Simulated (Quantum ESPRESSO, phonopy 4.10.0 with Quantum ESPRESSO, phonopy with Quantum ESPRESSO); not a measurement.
# C, 1 layer: zone-centre modes from displaced atoms, part 2 of 2

Is this structure of C, 1 layer stable at the zone centre?

Quantum ESPRESSO 7.5; DFT PBEsol+D3, plane waves, GBRV ultrasoft pseudopotentials (first level; the others are named where they enter).

So far. Step 2 (Relaxing the cell, Quantum ESPRESSO PBEsol+D3): Little changed from the start: no atom moved by 0.005 Å and no cell edge by 0.1 %. Step 4 (From forces to phonons, Quantum ESPRESSO PBEsol+D3 (own …): The lowest optical mode at Γ lies at 879 cm⁻¹.

**7. Force constants by phonopy, Quantum ESPRESSO LDA (own cell)**

Level of this step: DFT LDA, scalar-relativistic, plane waves, JTH PAW pseudopotentials (phonopy 4.10.0 with Quantum ESPRESSO).

Input file phonons.py:

```python
import numpy as np
import phonopy

ph = phonopy.load('phonopy_disp.yaml', produce_fc=False, is_nac=False)
f = np.load('forces.npy')
ph.forces = f - f.mean(axis=1, keepdims=True)
ph.produce_force_constants()
ph.symmetrize_force_constants()
ph.run_qpoints([[0, 0, 0]])
print('THz', np.round(ph.qpoints.frequencies[0], 3))
ph.set_irreps([0, 0, 0], degeneracy_tolerance=0.05)
ph.show_irreps()
```

The run is started by

```
$ python phonons.py
```

Output:

```text
THz [-0.     0.     0.    26.991 46.925 46.925]

-------------------------------
  Irreducible representations
-------------------------------
q-point: [0. 0. 0.]
Point group: 6/mmm
Point group at q-point: 6/mmm

Original rotation matrices:

     1         2         3         4         5         6
 --------  --------  --------  --------  --------  --------
  1  0  0  -1  0  0   1 -1  0  -1  1  0   0 -1  0   0  1  0
  0  1  0   0 -1  0   1  0  0  -1  0  0   1 -1  0  -1  1  0
  0  0  1   0  0 -1   0  0  1   0  0 -1   0  0  1   0  0 -1

     7         8         9        10        11        12
 --------  --------  --------  --------  --------  --------
 -1  0  0   1  0  0  -1  1  0   1 -1  0   0  1  0   0 -1  0
  0 -1  0   0  1  0  -1  0  0   1  0  0  -1  1  0   1 -1  0
  0  0  1   0  0 -1   0  0  1   0  0 -1   0  0  1   0  0 -1

    13        14        15        16        17        18
 --------  --------  --------  --------  --------  --------
  1  0  0  -1  0  0   1 -1  0  -1  1  0   0 -1  0   0  1  0
  1 -1  0  -1  1  0   0 -1  0   0  1  0  -1  0  0   1  0  0
  0  0 -1   0  0  1   0  0 -1   0  0  1   0  0 -1   0  0  1

    19        20        21        22        23        24
 --------  --------  --------  --------  --------  --------
 -1  0  0   1  0  0  -1  1  0   1 -1  0   0  1  0   0 -1  0
 -1  1  0   1 -1  0   0  1  0   0 -1  0   1  0  0  -1  0  0
  0  0 -1   0  0  1   0  0 -1   0  0  1   0  0 -1   0  0  1

Transformation matrix:

 0.000  1.000  0.000
-1.000  1.000  0.000
 0.000  0.000  1.000

Rotation matrices after transformation matrix:

     E         i        C6        S3        C3        S6
 --------  --------  --------  --------  --------  --------
  1  0  0  -1  0  0   1 -1  0  -1  1  0   0 -1  0   0  1  0
  0  1  0   0 -1  0   1  0  0  -1  0  0   1 -1  0  -1  1  0
  0  0  1   0  0 -1   0  0  1   0  0 -1   0  0  1   0  0 -1

    C2        sgh       C3        S6        C6        S3
 --------  --------  --------  --------  --------  --------
 -1  0  0   1  0  0  -1  1  0   1 -1  0   0  1  0   0 -1  0
  0 -1  0   0  1  0  -1  0  0   1  0  0  -1  1  0   1 -1  0
  0  0  1   0  0 -1   0  0  1   0  0 -1   0  0  1   0  0 -1

   C2''       sgv       C2'       sgd      C2''       sgv
 --------  --------  --------  --------  --------  --------
  0 -1  0   0  1  0  -1  0  0   1  0  0  -1  1  0   1 -1  0
 -1  0  0   1  0  0  -1  1  0   1 -1  0   0  1  0   0 -1  0
  0  0 -1   0  0  1   0  0 -1   0  0  1   0  0 -1   0  0  1

    C2'       sgd      C2''       sgv       C2'       sgd
 --------  --------  --------  --------  --------  --------
  0  1  0   0 -1  0   1  0  0  -1  0  0   1 -1  0  -1  1  0
  1  0  0  -1  0  0   1 -1  0  -1  1  0   0 -1  0   0  1  0
  0  0 -1   0  0  1   0  0 -1   0  0  1   0  0 -1   0  0  1

Character table:

  1 (  -0.000): Not found. Try adjusting tolerance value in IRREPS.
    ( 3,   0.0) ( 3, 180.0) ( 2,   0.0) ( 2, 180.0) ( 0,   0.0) ( 0,   0.0)
    ( 1, 180.0) ( 1,   0.0) ( 0,   0.0) ( 0,   0.0) ( 2,   0.0) ( 2, 180.0)
    ( 1, 180.0) ( 1,   0.0) ( 1, 180.0) ( 1,   0.0) ( 1, 180.0) ( 1,   0.0)
    ( 1, 180.0) ( 1,   0.0) ( 1, 180.0) ( 1,   0.0) ( 1, 180.0) ( 1,   0.0)

  4 (  26.991): B1g
    ( 1,   0.0) ( 1,   0.0) ( 1, 180.0) ( 1, 180.0) ( 1,   0.0) ( 1,   0.0)
    ( 1, 180.0) ( 1, 180.0) ( 1,   0.0) ( 1,   0.0) ( 1, 180.0) ( 1, 180.0)
    ( 1, 180.0) ( 1, 180.0) ( 1,   0.0) ( 1,   0.0) ( 1, 180.0) ( 1, 180.0)
    ( 1,   0.0) ( 1,   0.0) ( 1, 180.0) ( 1, 180.0) ( 1,   0.0) ( 1,   0.0)

  5 (  46.925): E2g
    ( 2,   0.0) ( 2,   0.0) ( 1, 180.0) ( 1, 180.0) ( 1, 180.0) ( 1, 180.0)
    ( 2,   0.0) ( 2,   0.0) ( 1, 180.0) ( 1, 180.0) ( 1, 180.0) ( 1, 180.0)
    ( 0,   0.0) ( 0,   0.0) ( 0,   0.0) ( 0,   0.0) ( 0,   0.0) ( 0,   0.0)
    ( 0,   0.0) ( 0,   0.0) ( 0,   0.0) ( 0,   0.0) ( 0,   0.0) ( 0,   0.0)
```

Numbers from this step:

```yaml
highest_optical_zone_centre_mode_no_lo_to_term: 1565 cm⁻¹
lowest_optical_zone_centre_mode: 900.3 cm⁻¹
```

No LO-TO term; unit eigenvectors of the mass-weighted matrix. Modes at Γ:

| mode | frequency (cm⁻¹) |
| --- | --- |
| 1 | 0.0 |
| 2 | 0.0 |
| 3 | 0.0 |
| 4 | 900.3 |
| 5 | 1565.2 |
| 6 | 1565.2 |

The highest optical mode goes from 1545 cm⁻¹ in the first level to 1565 cm⁻¹, in a cell 1.3 % smaller, which alone would push it that way.

**8. Side by side: Quantum ESPRESSO PBEsol+D3 GBRV ultrasoft 45 (own cell) and Quantum ESPRESSO LDA JTH PAW 50 (own cell)**

Modes are matched by rank at each shared wavevector, so modes of unlike symmetry can be paired where their order differs.

Numbers from this step:

* root-mean-square difference: 20.92 cm⁻¹
* largest difference: 21.3 cm⁻¹

Mode numbers are those of the first run; the acoustic modes at Γ are left out. Frequencies side by side, by row:

| q (reciprocal lattice) | mode | Quantum ESPRESSO PBEsol+D3 GBRV ultrasoft 45 (own cell) (cm⁻¹) | Quantum ESPRESSO LDA JTH PAW 50 (own cell) (cm⁻¹) |
| --- | --- | --- | --- |
| 0 0 0 | 4 | 879 | 900.3 |
| 0 0 0 | 5 | 1545 | 1565 |
| 0 0 0 | 6 | 1545 | 1565 |

The largest difference on the solved modes is 21.3 cm⁻¹, 1.4 % of the first level's highest frequency, between 879 and 900 cm⁻¹ as paired by rank.

**9. The ladder**

Results and cost are set side by side.

Optical modes at the zone centre, no LO-TO term; the CPU times of displaced-cell rows hold their relaxation where they had one. Levels:

| level | volume (Å³/atom) | highest (cm⁻¹) | median (cm⁻¹) | lowest optical (cm⁻¹) | imaginary modes | CPU time (s) |
| --- | --- | --- | --- | --- | --- | --- |
| Quantum ESPRESSO PBEsol+D3 GBRV ultrasoft 45 (own cell) | 39.27 | 1544 | 1544 | 879 | 0 | 123.1 |
| Quantum ESPRESSO LDA JTH PAW 50 (own cell) | 38.76 | 1565 | 1565 | 900.3 | 0 | 180.7 |

The highest mode spans 1544.5 to 1565.2 cm⁻¹ over the rows.

**10. Outcome**

```json
{
 "space group after relaxation": "P6/mmm",
 "highest and lowest optical mode, Quantum ESPRESSO PBEsol+D3 GBRV ultrasoft 45 (own cell)": "1544 and 879 cm⁻¹",
 "highest and lowest optical mode, Quantum ESPRESSO LDA JTH PAW 50 (own cell)": "1565 and 900 cm⁻¹",
 "highest optical zone-centre mode (no LO-TO term) (first level)": "1545 cm⁻¹"
}
```

With Quantum ESPRESSO PBEsol+D3 the optical modes of C at the zone centre run from 879 to 1545 cm⁻¹, so it is stable at Γ. Each in its own relaxed cell, Quantum ESPRESSO LDA JTH PAW 50 misses Quantum ESPRESSO PBEsol+D3 GBRV ultrasoft 45 by 1.4 % of its highest frequency (root mean square). Where modes are paired by rank, a crossing of modes can hide larger changes than these shares show. No row of the table has an imaginary mode at the zone centre; other wavevectors were not solved. These are harmonic frequencies at zero temperature: anharmonic shifts and linewidths and thermal expansion are left out. The sheet is repeated along c with vacuum between and no cut of the Coulomb interaction. In a metal the frequencies hang on the k mesh and the smearing, most of all near Kohn anomalies. The cell holds a single layer. Volumes include the vacuum, so their changes are changes of area.

Measured cost of this study's runs, whether or not they are used above (Quantum ESPRESSO, C, 2 atoms, k-mesh 15×15×1), all on 8 threads of Arm Neoverse V1, shared host:

| run | level | supercell | wall time |
| --- | --- | --- | --- |
| relax cell and atoms | PBEsol+D3 | – | 12 s |
| forces on displaced supercells | PBEsol+D3 | 1×1×1 | 5.1 s |
| forces on displaced supercells | LDA | 1×1×1 | 7.5 s |

[Host names and launcher messages were left out of these logs when they were recorded.]

[Logs are printed without paths, hosts, clocks, repeated set-up lines and the standing remarks that a program may print on its own settings, such as how far it seeks lower states.]

[Hosts, paths, dates, database ids (printed as entryN), source tags and the programs' standing remarks are cut or masked in the printed files.]
